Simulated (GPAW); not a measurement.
# P K-edge XANES of zinc-blende (GaP)₁₋ₓ(InP)ₓ at x = 0.125

What does the P K edge look like in zinc-blende (GaP)₁₋ₓ(InP)ₓ at x = 0.125?

Calculated with GPAW 26.7.0; X-ray absorption from dipole matrix elements to empty bands, plane-wave PAW PBE.

Report form: the programs' logs are mostly left out.

## (1) Starting point

The cell holds 16 atoms: 7 Ga, 8 P and 1 In. Its edges and angles: a = 7.783 Å, b = 7.783 Å, c = 7.783 Å, α = 60.0°, β = 60.0°, γ = 60.0°. 16-atom zinc-blende cell, 1 of 8 Ga sites taken by In at random, lattice constants typed for the ends and interpolated (Vegard).

## (2) Relaxation

Bond lengths around the absorber set the edge shape, so the atoms are relaxed before any spectrum.

Contents of relax.py:

```python
import numpy as np
from ase import Atoms
from ase.parallel import parprint, paropen
from gpaw import GPAW, PW, FermiDirac, Mixer, MixerDif, setup_paths
from ase.optimize import BFGS

atoms = Atoms('GaPGaPGaPGaPGaPGaPInPGaP',
    cell=[[0, 5.50325, 5.50325],
     [5.50325, 0, 5.50325],
     [5.50325, 5.50325, 0]],
    scaled_positions=[[0.000696, 0.001425, 0.001025],
     [0.122747, 0.123117, 0.121166],
     [0.997017, 0.001209, 0.502313],
     [0.125688, 0.124397, 0.620942],
     [0.997554, 0.501081, 0.998559],
     [0.123711, 0.621581, 0.123527],
     [0.000501, 0.49996, 0.49955],
     [0.127766, 0.623481, 0.621004],
     [0.499629, 0.994873, 0.000848],
     [0.625609, 0.126249, 0.125112],
     [0.496336, 0.99924, 0.495767],
     [0.62559, 0.122733, 0.622895],
     [0.499379, 0.499248, 0.998856],
     [0.622219, 0.622858, 0.126633],
     [0.501911, 0.500215, 0.496542],
     [0.621216, 0.625664, 0.625448]],
    pbc=True)
atoms.calc = GPAW(legacy_gpaw=True, mode=PW(400, force_complex_dtype=True), xc='PBE', setups={},
    kpts={'size': (3, 3, 3), 'gamma': True}, occupations=FermiDirac(0.08),
    charge=0, mixer=Mixer(0.1, 5, 50), maxiter=150,
    convergence={'density': 0.0001, 'eigenstates': 1e-6}, txt='relax.txt')
steps = []
opt = BFGS(atoms, logfile='-')
opt.attach(lambda: steps.append([atoms.get_potential_energy(), float(np.linalg.norm(atoms.get_forces(), axis=1).max())]))
done = opt.run(fmax=0.05, steps=30)
out = dict(done=bool(done), steps=steps, frac=atoms.get_scaled_positions().tolist())
import json
with paropen('out.json', 'w') as f:
    json.dump(out, f)
```

Run with:

```
$ OMP_NUM_THREADS=1 mpirun -n 4 gpaw python relax.py
```

Wall time 97 s (4 MPI ranks of INTEL XEON PLATINUM 8581C at 2.10GHz (Emerald Rapids), shared host); peak memory 0.32 GiB.

In 5 steps the energy fell by 387 meV (energies extrapolated to zero smearing) and the largest force to 0.040 eV/Å. Atom 10 (P; the text counts from 1, the script from 0) is among those that moved most, by 0.11 Å.

## (3) Ground state of the crystal

The ground state comes first: it tells whether the system has a gap, which decides how the excited electron is treated.

Contents of scf.py:

```python
import numpy as np
from ase import Atoms
from ase.parallel import parprint, paropen
from gpaw import GPAW, PW, FermiDirac, Mixer, MixerDif, setup_paths
from gpaw.test import gen
setup_paths.insert(0, '.')
gen('P', name='nch1s', xcname='PBE', corehole=(1, 0, 0), write_xml=True)
from gpaw.mpi import world
world.barrier()

atoms = Atoms('GaPGaPGaPGaPGaPGaPInPGaP',
    cell=[[0, 5.50325, 5.50325],
     [5.50325, 0, 5.50325],
     [5.50325, 5.50325, 0]],
    scaled_positions=[[0.000573, 0.998836, 0.998698],
     [0.1244399, 0.1244663, 0.1241861],
     [0.9984133, 0.9997907, 0.4992244],
     [0.1234846, 0.1251619, 0.6239404],
     [0.9990484, 0.4993242, 0.9973469],
     [0.1089318, 0.6287374, 0.1286418],
     [0.9993341, 0.5000961, 0.4990199],
     [0.1257003, 0.6246908, 0.6228039],
     [0.4993143, 0.9987422, 0.9992256],
     [0.6299418, 0.110114, 0.1273877],
     [0.498258, 0.999804, 0.4977142],
     [0.623385, 0.123018, 0.62433],
     [0.4980654, 0.4994812, 0.9991798],
     [0.6287849, 0.6282503, 0.1290551],
     [0.5008057, 0.4975396, 0.4996351],
     [0.6290877, 0.6293185, 0.6098278]],
    pbc=True)
atoms.calc = calc = GPAW(legacy_gpaw=True, mode=PW(400, force_complex_dtype=True), xc='PBE', setups={1: 'nch1s'},
    kpts={'size': (3, 3, 3), 'gamma': True}, occupations=FermiDirac(0.05),
    charge=0, mixer=Mixer(0.1, 5, 50), maxiter=150,
    convergence={'density': 0.0001, 'eigenstates': 1e-6}, txt='scf.txt')
energy = atoms.get_potential_energy() + calc.get_reference_energy()
ef = calc.get_fermi_level()
out = dict(energy=energy, fermi=ef, forces=atoms.get_forces().tolist())
parprint(f'all-electron energy {energy:.4f} eV, Fermi level {ef:.4f} eV')
ev = np.array([[calc.get_eigenvalues(k, s) for k in range(len(calc.get_ibz_k_points()))] for s in range(calc.get_number_of_spins())])
out['homo'], out['lumo'], out['counts'] = ev[ev < ef].max(), ev[ev > ef].min(), sorted(set((ev < ef).sum((0, 2)).tolist()))
out['filled'] = (ev[:, 0] < ef).sum(1).tolist()
import json
with paropen('out.json', 'w') as f:
    json.dump(out, f)
```

Run with:

```
$ OMP_NUM_THREADS=1 mpirun -n 4 gpaw python scf.py
```

It took 30 s on 4 MPI ranks; peak memory 0.31 GiB; 2 min of CPU time.

The mesh shows a gap of 1.49 eV. The excited electron is kept all the same, so that all members of the series, with or without a gap, are treated alike.

## (4) Reference energy of the cell

The photon energy needs a difference of total energies, so the cell and mesh of the coming hole run are first run without a hole.

scf.py: that of step 3 with these lines changed.

```diff
@@ -32,3 +32,3 @@
 atoms.calc = calc = GPAW(legacy_gpaw=True, mode=PW(400, force_complex_dtype=True), xc='PBE', setups={1: 'nch1s'},
-    kpts={'size': (3, 3, 3), 'gamma': True}, occupations=FermiDirac(0.05),
+    kpts={'size': (3, 3, 3), 'gamma': True}, occupations=FermiDirac(0.02),
     charge=0, mixer=Mixer(0.1, 5, 50), maxiter=150,
```

The job ended after 32 s (4 MPI ranks; peak memory 0.31 GiB).

Reference energy: -604662.848 eV with the cores included.

## (5) Spectrum with XCH, P atom 2

The holes are 7.8 Å apart. In GPAW the data set carries the hole's charge, so charge=0 means a charged cell and charge=-1 a neutral one. The excited electron is kept in the cell, where it fills the lowest empty states and screens the hole. After the field has converged, empty bands are computed with the density fixed and the dipole matrix elements are summed.

The absorber has 4 Ga at 2.38 Å (tetrahedral).

Contents of xas.py:

```python
import numpy as np
from ase import Atoms
from ase.parallel import parprint, paropen
from gpaw import GPAW, PW, FermiDirac, Mixer, MixerDif, setup_paths
from gpaw.test import gen
setup_paths.insert(0, '.')
gen('P', name='fch1s', xcname='PBE', corehole=(1, 0, 1), write_xml=True)
from gpaw.mpi import world
world.barrier()

atoms = Atoms('GaPGaPGaPGaPGaPGaPInPGaP',
    cell=[[0, 5.50325, 5.50325],
     [5.50325, 0, 5.50325],
     [5.50325, 5.50325, 0]],
    scaled_positions=[[0.000573, 0.998836, 0.998698],
     [0.1244399, 0.1244663, 0.1241861],
     [0.9984133, 0.9997907, 0.4992244],
     [0.1234846, 0.1251619, 0.6239404],
     [0.9990484, 0.4993242, 0.9973469],
     [0.1089318, 0.6287374, 0.1286418],
     [0.9993341, 0.5000961, 0.4990199],
     [0.1257003, 0.6246908, 0.6228039],
     [0.4993143, 0.9987422, 0.9992256],
     [0.6299418, 0.110114, 0.1273877],
     [0.498258, 0.999804, 0.4977142],
     [0.623385, 0.123018, 0.62433],
     [0.4980654, 0.4994812, 0.9991798],
     [0.6287849, 0.6282503, 0.1290551],
     [0.5008057, 0.4975396, 0.4996351],
     [0.6290877, 0.6293185, 0.6098278]],
    pbc=True)
atoms.calc = calc = GPAW(legacy_gpaw=True, mode=PW(400, force_complex_dtype=True), xc='PBE', setups={1: 'fch1s'},
    kpts={'size': (3, 3, 3), 'gamma': True}, occupations=FermiDirac(0.04),
    charge=-1, mixer=Mixer(0.1, 5, 50), maxiter=150,
    convergence={'density': 0.0001, 'eigenstates': 1e-6}, txt='scf.txt')
energy = atoms.get_potential_energy() + calc.get_reference_energy()
ef = calc.get_fermi_level()
out = dict(energy=energy, fermi=ef, forces=atoms.get_forces().tolist())
parprint(f'all-electron energy {energy:.4f} eV, Fermi level {ef:.4f} eV')
ev = np.array([[calc.get_eigenvalues(k, s) for k in range(len(calc.get_ibz_k_points()))] for s in range(calc.get_number_of_spins())])
out['homo'], out['lumo'], out['counts'] = ev[ev < ef].max(), ev[ev > ef].min(), sorted(set((ev < ef).sum((0, 2)).tolist()))
out['filled'] = (ev[:, 0] < ef).sum(1).tolist()

from ase.units import Ha
from gpaw.xas import dipole_matrix_elements
nb = int(calc.get_number_of_electrons() / 2) + 171
top, nb = nb, nb + 8 + nb // 12
nscf = calc.fixed_density(kpts={'size': (4, 4, 4), 'gamma': True}, nbands=nb,
    convergence={'bands': top, 'eigenstates': 5e-3}, maxiter=60, txt='nscf.txt')
cell = atoms.cell.array
ops = [cell.T @ U.T @ np.linalg.inv(cell.T) for U in nscf.wfs.kd.symmetry.op_scc]
filled = [37]  # bands filled in the ground state, by spin
E = np.arange(-6, 30, 0.1)
fwhm = np.interp(E, [4, 25], [0.9, 3.5])
Y, X, zero, highest = 0, 0, 1e9, 1e9
for spin in range(nscf.get_number_of_spins()):
    wfs = nscf.wfs
    mine = wfs.bd.get_slice()  # this rank's bands
    A = dipole_matrix_elements(wfs.setups[1])
    eps = np.zeros((wfs.kd.nibzkpts, nb))
    d = np.zeros((3, A.shape[1], wfs.kd.nibzkpts, nb), complex)
    for kpt in wfs.kpt_u:
        if kpt.s == spin and 1 in kpt.P_ani:
            eps[kpt.k, mine] = kpt.eps_n * Ha
            d[:, :, kpt.k, mine] = (kpt.weight * wfs.nspins / 2) ** 0.5 * np.inner(A, kpt.P_ani[1])
    world.sum(eps)
    world.sum(d)
    T = np.einsum('amkn,bmkn->abkn', d, d.conj()).real
    T = sum(np.einsum('ai,ijkn,bj->abkn', R, T, R) for R in ops) / len(ops)
    empty = np.ones_like(eps, bool) & (np.arange(nb) >= filled[spin])
    zero, highest = min(zero, eps[empty].min()), min(highest, eps[:, top - 1].min())
    lines = [(eps, T, empty)] if spin == 0 else lines + [(eps, T, empty)]
for eps, T, empty in lines:
    f = np.einsum('aakn->akn', T).reshape(3, -1)
    x = eps.ravel() - zero
    w = np.interp(x, E, fwhm) / 2.35482
    g = np.exp(-0.5 * ((E[:, None] - x) / w) ** 2) / (w * (2 * np.pi) ** 0.5)
    Y = Y + (f * empty.ravel()) @ g.T
    X = X + (f * ~empty.ravel()) @ g.T
out.update(E=E.round(2).tolist(), xas=Y.tolist(), xes=X.tolist(), zero=zero, valid=highest - zero, nk=len(eps), nb=nb)
for i in range(0, len(E), 10):
    parprint(f'{E[i]:7.2f}', *(f'{v:10.3e}' for v in Y[:, i]))
import json
with paropen('out.json', 'w') as f:
    json.dump(out, f)
```

Run with:

```
$ OMP_NUM_THREADS=1 mpirun -n 4 gpaw python xas.py
```

The job ended after 3 min (4 MPI ranks; peak memory 0.67 GiB).

The P K spectrum, P atom 2, excited-electron core hole (neutral cell) (energy from the bottom of the conduction band, which holds the excited electron; intensity scaled to a mean of 1 over the first 20 eV):

| E (eV) | intensity |
| --- | --- |
| -2.00 | 0.00 |
| -1.25 | 0.00 |
| -0.50 | 0.00 |
| 0.25 | 0.19 |
| 1.00 | 1.24 |
| 1.75 | 1.51 |
| 2.50 | 1.22 |
| 3.25 | 1.43 |
| 4.00 | 2.20 |
| 4.75 | 1.16 |
| 5.50 | 0.86 |
| 6.25 | 1.17 |
| 7.00 | 1.49 |
| 7.75 | 1.02 |
| 8.50 | 0.98 |
| 9.25 | 0.91 |
| 10.00 | 0.77 |
| 10.75 | 0.74 |
| 11.50 | 0.78 |
| 12.25 | 0.86 |
| 13.00 | 0.95 |
| 13.75 | 0.98 |
| 14.50 | 0.90 |
| 15.25 | 0.81 |
| 16.00 | 0.79 |
| 16.75 | 0.80 |
| 17.50 | 0.79 |
| 18.25 | 0.75 |
| 19.00 | 0.73 |
| 19.75 | 0.73 |
| 20.50 | 0.73 |
| 21.25 | 0.71 |
| 22.00 | 0.69 |
| 22.75 | 0.71 |
| 23.50 | 0.78 |
| 24.25 | 0.87 |
| 25.00 | 0.91 |
| 25.75 | 0.88 |

Main maxima below 24 eV (height): 1.4 eV (1.65), 3.8 eV (2.32), 6.8 eV (1.53) and 13.6 eV (0.98). A K edge sees empty p states on the absorber.

The total-energy difference is 2155.91 eV. One term is added: -15.96 eV, since the hole is spin-paired here and a spin-polarised one costs that much less in the free atom (computed apart). The photon energy is then 2139.95 eV. The functional leaves an error of a few eV in such absolute values.

## (6) Cell without a hole, the energy reference

The absorbing element, whose data set is made anew, changes for the next run, so it gets a reference energy of its own.

scf.py: that of step 4 with these lines changed.

```diff
@@ -6,3 +6,3 @@
 setup_paths.insert(0, '.')
-gen('P', name='nch1s', xcname='PBE', corehole=(1, 0, 0), write_xml=True)
+gen('Ga', name='nch1s', xcname='PBE', corehole=(1, 0, 0), write_xml=True)
 from gpaw.mpi import world
@@ -31,3 +31,3 @@
     pbc=True)
-atoms.calc = calc = GPAW(legacy_gpaw=True, mode=PW(400, force_complex_dtype=True), xc='PBE', setups={1: 'nch1s'},
+atoms.calc = calc = GPAW(legacy_gpaw=True, mode=PW(400, force_complex_dtype=True), xc='PBE', setups={0: 'nch1s'},
     kpts={'size': (3, 3, 3), 'gamma': True}, occupations=FermiDirac(0.02),
```

Run with:

```
$ OMP_NUM_THREADS=1 mpirun -n 4 gpaw python scf.py
```

Run time: 29 s. Hardware: 4 MPI ranks; peak memory 0.31 GiB; 1.9 min of CPU time.

Reference energy: -604662.848 eV with the cores included.

## (7) Spectrum with XCH, Ga atom 1

The holes are 7.8 Å apart. The excited electron is kept in the cell, where it fills the lowest empty states and screens the hole. After the field has converged, empty bands are computed with the density fixed and the dipole matrix elements are summed.

The absorber has 2 P at 2.35 Å and 2 P at 2.38 Å (tetrahedral).

xas.py: that of step 5 with these lines changed.

```diff
@@ -6,3 +6,3 @@
 setup_paths.insert(0, '.')
-gen('P', name='fch1s', xcname='PBE', corehole=(1, 0, 1), write_xml=True)
+gen('Ga', name='fch1s', xcname='PBE', corehole=(1, 0, 1), write_xml=True)
 from gpaw.mpi import world
@@ -31,3 +31,3 @@
     pbc=True)
-atoms.calc = calc = GPAW(legacy_gpaw=True, mode=PW(400, force_complex_dtype=True), xc='PBE', setups={1: 'fch1s'},
+atoms.calc = calc = GPAW(legacy_gpaw=True, mode=PW(400, force_complex_dtype=True), xc='PBE', setups={0: 'fch1s'},
     kpts={'size': (3, 3, 3), 'gamma': True}, occupations=FermiDirac(0.04),
@@ -53,3 +53,3 @@
 E = np.arange(-6, 30, 0.1)
-fwhm = np.interp(E, [4, 25], [0.9, 3.5])
+fwhm = np.interp(E, [4, 25], [1.82, 3.5])
 Y, X, zero, highest = 0, 0, 1e9, 1e9
@@ -58,3 +58,3 @@
     mine = wfs.bd.get_slice()  # this rank's bands
-    A = dipole_matrix_elements(wfs.setups[1])
+    A = dipole_matrix_elements(wfs.setups[0])
     eps = np.zeros((wfs.kd.nibzkpts, nb))
@@ -62,5 +62,5 @@
     for kpt in wfs.kpt_u:
-        if kpt.s == spin and 1 in kpt.P_ani:
+        if kpt.s == spin and 0 in kpt.P_ani:
             eps[kpt.k, mine] = kpt.eps_n * Ha
-            d[:, :, kpt.k, mine] = (kpt.weight * wfs.nspins / 2) ** 0.5 * np.inner(A, kpt.P_ani[1])
+            d[:, :, kpt.k, mine] = (kpt.weight * wfs.nspins / 2) ** 0.5 * np.inner(A, kpt.P_ani[0])
     world.sum(eps)
```

Run with:

```
$ OMP_NUM_THREADS=1 mpirun -n 4 gpaw python xas.py
```

Run time: 3 min. Hardware: 4 MPI ranks; peak memory 0.67 GiB; 12 min of CPU time.

The Ga K spectrum, Ga atom 1, excited-electron core hole (neutral cell) (energy from the bottom of the conduction band, which holds the excited electron; intensity scaled to a mean of 1 over the first 20 eV):

| E (eV) | isotropic | ε ∥ x | ε ∥ z |
| --- | --- | --- | --- |
| -2.0 | 0.00 | 0.00 | 0.00 |
| -1.4 | 0.00 | 0.00 | 0.00 |
| -0.8 | 0.02 | 0.02 | 0.02 |
| -0.2 | 0.09 | 0.10 | 0.07 |
| 0.4 | 0.27 | 0.29 | 0.22 |
| 1.0 | 0.54 | 0.58 | 0.46 |
| 1.6 | 0.84 | 0.89 | 0.75 |
| 2.2 | 1.12 | 1.16 | 1.06 |
| 2.8 | 1.39 | 1.40 | 1.38 |
| 3.4 | 1.66 | 1.64 | 1.68 |
| 4.0 | 1.74 | 1.72 | 1.78 |
| 4.6 | 1.54 | 1.52 | 1.57 |
| 5.2 | 1.22 | 1.20 | 1.24 |
| 5.8 | 0.97 | 0.96 | 0.99 |
| 6.4 | 0.89 | 0.88 | 0.90 |
| 7.0 | 0.92 | 0.92 | 0.92 |
| 7.6 | 0.95 | 0.95 | 0.94 |
| 8.2 | 0.92 | 0.91 | 0.92 |
| 8.8 | 0.89 | 0.88 | 0.91 |
| 9.4 | 0.93 | 0.91 | 0.96 |
| 10.0 | 1.03 | 1.01 | 1.06 |
| 10.6 | 1.11 | 1.10 | 1.13 |
| 11.2 | 1.12 | 1.12 | 1.12 |
| 11.8 | 1.07 | 1.08 | 1.06 |
| 12.4 | 1.02 | 1.03 | 1.00 |
| 13.0 | 1.00 | 1.01 | 0.98 |
| 13.6 | 1.00 | 1.00 | 0.99 |
| 14.2 | 0.99 | 0.99 | 0.98 |
| 14.8 | 0.96 | 0.96 | 0.95 |
| 15.4 | 0.92 | 0.92 | 0.92 |
| 16.0 | 0.90 | 0.90 | 0.91 |
| 16.6 | 0.91 | 0.90 | 0.93 |
| 17.2 | 0.92 | 0.90 | 0.94 |
| 17.8 | 0.89 | 0.88 | 0.91 |
| 18.4 | 0.84 | 0.83 | 0.86 |
| 19.0 | 0.79 | 0.78 | 0.81 |
| 19.6 | 0.77 | 0.76 | 0.78 |
| 20.2 | 0.77 | 0.77 | 0.79 |
| 20.8 | 0.79 | 0.79 | 0.80 |
| 21.4 | 0.80 | 0.80 | 0.82 |
| 22.0 | 0.79 | 0.79 | 0.81 |
| 22.6 | 0.77 | 0.76 | 0.79 |
| 23.2 | 0.74 | 0.74 | 0.75 |
| 23.8 | 0.73 | 0.73 | 0.73 |
| 24.4 | 0.73 | 0.74 | 0.72 |
| 25.0 | 0.76 | 0.77 | 0.74 |
| 25.6 | 0.80 | 0.81 | 0.76 |
| 26.2 | 0.84 | 0.86 | 0.81 |

Main maxima below 25 eV (height): 3.8 eV (1.74), 7.6 eV (0.95), 11.0 eV (1.12) and 21.4 eV (0.80). 

The energy difference (zero at 10402 eV) isn't read as a photon energy: for so heavy an absorber the terms left out (the hole's spin, the functional's error) amount to tens of eV or more.

## (8) Results

```json
{
 "absorber and edge": "P K, atom 2 of the ground-state input (counted from 1)",
 "surroundings": "4 Ga at 2.38 Å (tetrahedral)",
 "highest intensity below 16 eV": "3.8 eV above the zero, height 2.32",
 "photon energy of the zero, with the added terms": "2139.9 eV (raw 2155.9 eV; uncertain by a few eV)"
}
```

In words: The P K edge of atom 2, with 4 Ga at 2.38 Å (tetrahedral), has its highest intensity of the first 16 eV at 3.8 eV above the zero, near 2144 eV in photon energy (uncertain by a few eV), 2.3 times the mean level of the first 20 eV (Gaussian full width 0.9 eV up to 4 eV, rising linearly to 3.5 eV at 25 eV). The mesh is coarse (0.25 Å⁻¹ between points), so small maxima may be mesh ripples.

[Logs are printed without paths, hosts, clocks, repeated set-up lines and the standing remarks that a program may print on its own settings, such as how far it seeks lower states.]

[Hosts, paths, dates, database ids (printed as entryN), source tags and the programs' standing remarks are cut or masked in the printed files.]

[Lists of maxima count a maximum above −3 eV only where it reaches 4 % of the highest in the window and stands out from its surroundings by 2 % of it (1.5 % where it reaches 55 %); shoulders and weaker maxima are passed over, and of the rest the first, up to two pre-edge ones and the few strongest are named.]
